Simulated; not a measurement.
```
! title: 4-layer 2H-MoS2 (2H stacking) in a perpendicular field
! method: plane-wave DFT, PBE-D3(BJ), built-in PAW (and 1 further level or step)
! program: unnamed code
! settings of one run: cutoff 420 eV, 18×18×1 k-mesh, smearing width 0.02585 eV, 4 layers, stack 4-layer 2H-MoS2 (2H stacking), PAW set soft 2
! cost: 6 runs, 12 min in all on 4 threads of Intel Xeon at 2.50GHz (Skylake/Cascade Lake), shared host (the runs of this entry)
! notes: The program’s warnings: xc potential rough in thin density. Semilocal functionals give gaps that are too small, and excitons are not included. Spin-orbit coupling is left out, which matters for the bands of elements this heavy.
! gap without field: 0.919 eV
! ionisation energy, upper face: 5.26 eV
! electron affinity, upper face: 4.34 eV
! equivalent conductor thickness, atoms held: 20.7 Å
CELL_PARAMETERS angstrom
3.15053 0.00000 0.00000
-1.57526 2.72844 0.00000
0.00000 0.00000 39.28785
ATOMIC_POSITIONS crystal
S 0.33333 0.66667 0.22908
Mo 0.00000 0.00000 0.26899
S 0.33333 0.66667 0.30885
S 0.00000 0.00000 0.38319
Mo 0.33333 0.66667 0.42304
S 0.00000 0.00000 0.46289
S 0.33333 0.66667 0.53711
Mo 0.00000 0.00000 0.57696
S 0.33333 0.66667 0.61681
S 0.00000 0.00000 0.69115
Mo 0.33333 0.66667 0.73101
S 0.00000 0.00000 0.77092
```

```
! title: Alpha-Ga2Se3 ferroelectric layer bilayer (AB) in a perpendicular field
! method: plane-wave DFT, PBE-D3(BJ), built-in PAW (and 1 further level or step)
! program: unnamed code
! settings of one run: cutoff 420 eV, 12×12×1 k-mesh, smearing width 0.02585 eV, 2 layers, stack alpha-Ga2Se3 ferroelectric layer bilayer (AB), PAW set soft 2
! cost: 6 runs, 17 min in all on 4 threads of Intel Xeon at 2.50GHz (Skylake/Cascade Lake), shared host (the runs of this entry)
! notes: The program’s warnings: xc potential rough in thin density. Semilocal functionals give gaps that are too small, and excitons are not included. Spin-orbit coupling is left out.
! gap without field: 0.0902 eV
! ionisation energy, upper face: 6.00 eV
! electron affinity, upper face: 5.91 eV
! step between the vacuum levels: 2.11 eV
! equivalent conductor thickness, atoms held: 17.4 Å
CELL_PARAMETERS angstrom
3.79083 0.00000 0.00000
-1.89542 3.28296 0.00000
0.00000 0.00000 33.80544
ATOMIC_POSITIONS crystal
Se 0.00000 0.00000 0.26623
Ga 0.33333 0.66667 0.30033
Se 0.33333 0.66667 0.36966
Ga 0.66667 0.33333 0.41654
Se 0.00000 0.00000 0.45365
Se 0.66667 0.33333 0.54630
Ga 0.00000 0.00000 0.58023
Se 0.00000 0.00000 0.64959
Ga 0.33333 0.66667 0.69660
Se 0.66667 0.33333 0.73377
```

```
! title: MoSi2N4 bilayer (AB) in a perpendicular field
! method: plane-wave DFT, PBE-D3(BJ), built-in PAW (and 1 further level or step)
! program: unnamed code
! settings of one run: cutoff 420 eV, 18×18×1 k-mesh, Fermi-Dirac occupations, smearing width 0.02585 eV, 2 layers, stack MoSi2N4 bilayer (AB), PAW set soft 2
! cost: 6 runs, 11 min in all on 4 threads of Intel Xeon at 2.50GHz (Skylake/Cascade Lake), shared host (the runs of this entry)
! notes: The program’s warnings: xc potential rough in thin density. Semilocal functionals give gaps that are too small, and excitons are not included. Spin-orbit coupling is left out, which matters for the bands of elements this heavy. The outer anions sit over the metal atoms, one of several polytypes of such layers and not the lowest for every compound.
! gap without field: 1.87 eV
! ionisation energy, upper face: 5.37 eV
! electron affinity, upper face: 3.51 eV
! step between the vacuum levels: -0.146 eV
! equivalent conductor thickness, atoms held: 15.7 Å
CELL_PARAMETERS angstrom
2.88555 0.00000 0.00000
-1.44277 2.49896 0.00000
0.00000 0.00000 35.01690
ATOMIC_POSITIONS crystal
N 0.00000 0.00000 0.25702
Si 0.33333 0.66667 0.27202
N 0.33333 0.66667 0.32202
Mo 0.00000 0.00000 0.35781
N 0.33333 0.66667 0.39358
Si 0.33333 0.66667 0.44355
N 0.00000 0.00000 0.45841
N 0.33333 0.66667 0.54156
Si 0.66667 0.33333 0.55645
N 0.66667 0.33333 0.60642
Mo 0.33333 0.66667 0.64219
N 0.66667 0.33333 0.67798
Si 0.66667 0.33333 0.72798
N 0.33333 0.66667 0.74298
```

```
! title: 2H-WS2 bilayer (2H stacking) in a perpendicular field
! method: plane-wave DFT, PBE-D3(BJ), built-in PAW (and 1 further level or step)
! program: unnamed code
! settings of one run: cutoff 420 eV, 18×18×1 k-mesh, smearing width 0.02585 eV, 2 layers, stack 2H-WS2 bilayer (2H stacking), PAW set soft 2
! cost: 12 runs, 13 min in all on 2 threads of Intel Xeon at 2.50GHz (Skylake/Cascade Lake), shared host (the runs of this entry)
! notes: The program’s warnings: xc potential rough in thin density. Semilocal functionals give gaps that are too small, and excitons are not included. Spin-orbit coupling is left out, which matters for the bands of elements this heavy.
! gap without field: 1.35 eV
! ionisation energy, upper face: 5.27 eV
! electron affinity, upper face: 3.91 eV
! equivalent conductor thickness, atoms held: 10.3 Å
CELL_PARAMETERS angstrom
3.15679 0.00000 0.00000
-1.57840 2.73386 0.00000
0.00000 0.00000 27.23436
ATOMIC_POSITIONS crystal
S 0.33333 0.66667 0.33046
W 0.00000 0.00000 0.38835
S 0.33333 0.66667 0.44617
S 0.00000 0.00000 0.55383
W 0.33333 0.66667 0.61165
S 0.00000 0.00000 0.66954
```

[Logs are printed without paths, hosts, clocks, repeated set-up lines and the standing remarks that a program may print on its own settings, such as how far it seeks lower states.]

[Hosts, paths, dates, database ids (printed as entryN), source tags and the programs' standing remarks are cut or masked in the printed files.]

[Maps of the electrostatic potential energy from the program leave out the sawtooth potential of an applied field or a dipole correction, so their vacuum need not be flat; planar profiles and work functions include it.]
